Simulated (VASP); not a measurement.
# Work function of Ag(111) with the Fermi level taken from bulk silver

## Problem

The work function of a metal face sets the threshold for electron emission and enters the alignment of levels at a contact. It is the energy needed to take an electron from the Fermi level to rest just outside the face. A calculation for a thin slab contains both levels, but its Fermi level belongs to a film. For a macroscopic silver crystal the Fermi level of the bulk is wanted, and that comes from a separate calculation with its own zero of energy.

The values below are computed with density-functional theory (PBEsol) for bulk silver and for a slab with (111) faces. Potentials are given as potential energies of an electron.

| quantity | symbol | value | unit | origin |
| --- | --- | --- | --- | --- |
| Fermi level of the bulk crystal, on that run's own zero | E_b | 8.519 | eV | computed [1] |
| vacuum level above the upper face, on the slab's zero | V_vac | 7.442 | eV | computed [1] |
| Fermi level of the slab | E_s | 2.777 | eV | computed [1] |
| distance between the slab's outer atomic planes | t | 14.03 | Å | computed [1] |
| electrostatic potential at the core of Ag in the bulk | C(b,Ag) | −70.4466 | eV | computed [1] |
| the same at the Ag atom nearest the middle of the slab | C(s,Ag) | −76.1562 | eV | computed [1] |
| core potential at the outermost atom, Ag | C(s,out) | −75.9572 | eV | computed [1] |
| core potential at the Ag atom of the next layer outwards | C(s,next) | −76.1122 | eV | computed [1] |

[1] Computed: VASP 6.6.1, plane waves and PAW, Kohn-Sham DFT, PBEsol.

1. Under what conditions can the potential at an atomic core connect the two energy zeros? Derive the work function in terms of the bulk Fermi level.
2. Place the bulk Fermi level on the slab's scale and find the work function.
3. Find the work function from the slab's own Fermi level, and examine how bulk-like the middle of the slab is.
4. Decide whether the difference between the two work functions can be read as a property of the film.

## Solution

### A common zero from the interior

A periodic calculation fixes the electrostatic potential only up to a constant, and this constant differs between the bulk cell and the slab cell. Let V_s and V_b be the two potentials. The first approximation is that deep inside the slab the nuclei and electrons are arranged as in the bulk. Poisson's equation then gives, in that region,

∇²(V_s − V_b) = 0

Terms that vary along the face die away exponentially towards the interior. A term linear in depth would be an electric field, which the metal screens out. Only a constant δ remains.

The exchange-correlation potential depends on the density and its derivatives, so it is the same in both interiors. The whole Kohn-Sham potential is therefore shifted by δ, and the bulk bands and Fermi level move with it.

The second approximation is to read δ at a single point, the core of the atom nearest the middle:

δ_Ag = C_s,Ag − C_b,Ag

E_b′ = E_b + δ_Ag

Φ = V_vac − E_b′ = (V_vac − C_s,Ag) − (E_b − C_b,Ag)

Each bracket in the last form contains energies from one calculation only, so both arbitrary constants drop out.

### The bulk level below the slab's vacuum

The shift between the zeros is

δ_Ag = −76.1562 eV − (−70.4466 eV) = −5.710 eV

Silver has only one kind of atom, so the mean shift δ̄ is this same value. The bulk Fermi level on the slab's zero is

E_b′ = 8.519 eV + (−5.710 eV) = 2.809 eV

and the work function is

Φ = 7.442 eV − 2.809 eV = 4.633 eV

### The film's own level and the state of its middle

The direct reading uses the same vacuum level with the slab's Fermi level:

Φ_dir = 7.442 eV − 2.777 eV = 4.665 eV

The slab's Fermi level therefore lies slightly below the transferred bulk level:

Δ_q = 2.777 eV − 2.809 eV = −0.032 eV

Whether the middle has settled can be judged from the next layer outwards. In a bulk crystal the two core potentials would be equal. Here they differ by

ΔC = −76.1122 eV − (−76.1562 eV) = 0.044 eV

At the outermost atom the core potential, C_s,out, is about 0.20 eV above C_s,Ag in the middle. An error in the marker passes in full, with opposite sign, into Φ, so a marker taken at the surface would have lowered the work function by that same amount.

| step | symbol | value | unit |
| --- | --- | --- | --- |
| shift between the two zeros, read at Ag | δ_Ag | −5.710 | eV |
| mean shift | δ̄ | −5.710 | eV |
| bulk Fermi level on the slab's zero | E_b' | 2.809 | eV |
| work function by the bulk reference | Φ | 4.633 | eV |
| work function read directly from the slab | Φ_dir | 4.665 | eV |
| slab's Fermi level less the bulk's | Δ_q | −0.0320 | eV |
| its difference from the middle layer, a measure of how far the middle has settled | ΔC | 0.044 | eV |

| quantity | estimate | reference | unit | estimate less reference |
| --- | --- | --- | --- | --- |
| work function by the bulk reference; reference: the slab's own Fermi level | 4.633 | 4.665 (a) | eV | −0.032 |

(a) Full calculation, as in [1].

### What the difference can bear

The reference is the same slab read in another way, at the same level of theory. The vacuum level cancels from the difference, so the comparison tests only the placing of the Fermi level. It leaves untouched the error of the functional, which both values share.

The bulk route gives the smaller work function, by 0.032 eV. This is less than the 0.044 eV by which the core potential still changes between neighbouring layers near the middle. The two results agree within the doubt of the method, and the difference cannot be read as a shift caused by confinement.

The numerical settings support this caution. The bulk and slab runs use different k meshes, which matters at a few hundredths of an eV. Their plane-wave cutoffs also differ, 420 eV for the bulk and 320 eV for the slab, so any remaining cutoff error need not cancel in δ_Ag.

The direct value is no firmer as a value for the crystal. In a metal film the Fermi level swings with thickness as subbands cross it. Ag(111) also has a surface state close to the Fermi level, and in a thin slab the states of the two faces can overlap and split.

The bulk reference avoids the film's Fermi level, but it gains its advantage in convergence only once the middle is bulk-like. At 14.03 Å between the outer planes, that condition is met to some hundredths of an eV and no better. The method would fail outright for a slab with a field inside it, or for one strained differently from the bulk reference.

The bulk Fermi level is thus carried over by the core potential in the middle of the slab, and the PBEsol work function that follows is 4.63 eV, with a doubt of about 0.05 eV from the transfer.

### The next calculation

The next step is a thicker slab, with the cutoff matched to the bulk run and k meshes of equal density along the face. The full calculation shows that the core potential does not fall steadily from the surface to the middle, but goes up and down from layer to layer. A thicker slab may therefore move δ_Ag, and with it Φ, either way. The direct value may also move either way before it settles.

Wall times in the study that this comes from, which may hold more runs than are used here (VASP, PBEsol, Ag), all on 4 MPI ranks of AMD EPYC 9R14 (Zen 4), shared host:

| run | atoms | k-mesh | cutoff | wall time |
| --- | --- | --- | --- | --- |
| cell relaxation | 1 | 16×16×16 | 420 eV | 11 s |
| relaxation of atoms | 7 | 12×12×1 | 320 eV | 22 s |
| SCF | 7 | 12×12×1 | 320 eV | 24 s |
